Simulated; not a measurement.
Records of electronic-structure calculations.

### Mo(100) film of 5 layers: lattice stability ahead of a resistivity run

The cell holds 5 atoms: 5 Mo. Its edges and angles: a = 3.067 Å, b = 3.067 Å, c = 36.400 Å, α = 90.0°, β = 90.0°, γ = 90.0°. It derives from Mo. Vacuum lies along c.

```xyz
5
Lattice="3.0673 0.0000 0.0000 0.0000 3.0673 0.0000 0.0000 0.0000 36.4000" Properties=species:S:1:pos:R:3
Mo    0.0000    0.0000    5.6014
Mo    1.5337    1.5337    7.0429
Mo    0.0000    0.0000    8.6500
Mo    1.5337    1.5337   10.2571
Mo    0.0000    0.0000   11.6986
```

```yaml
method: DFT PBEsol, scalar-relativistic, plane waves, PAW
program: unnamed code
settings_of_one_run: cutoff 420 eV, 8×8×1 k-mesh, Methfessel-Paxton occupations, smearing width 0.2 eV, 2×2×1 q-mesh
cost: 6 runs, 16 min in all on 4 threads of Arm Neoverse V1, shared host (the runs of this entry)
notes: Values taken over the cell’s volume include its vacuum. The program’s warnings: symmetry narrowed by fft grid and vibrations at or below zero. The structure is a hand-built model.
phonon_run_of_the_rows_without_a_label_of_their_own: PBEsol, q 2×2×1, k 8×8×1
softest_mode_on_the_q_mesh: -90.3 cm⁻¹ at q = (0.5, 0.5, 0)
highest_frequency_solved_or_plainly_interpolated: 284 cm⁻¹
```

The lattice is dynamically unstable at this level: a mode at q = (0.5, 0.5, 0) is imaginary, 90.3i cm⁻¹, so no harmonic coupling constant or resistivity is defined for this structure. These meshes are coarse, and single modes of a metal can move by tens of cm⁻¹ with the k mesh. The structure was built by hand as an ordered model, and its stability against other phases was not tested.

[Logs are printed without paths, hosts, clocks, repeated set-up lines and the standing remarks that a program may print on its own settings, such as how far it seeks lower states.]

[Hosts, paths, dates, database ids (printed as entryN), source tags and the programs' standing remarks are cut or masked in the printed files.]
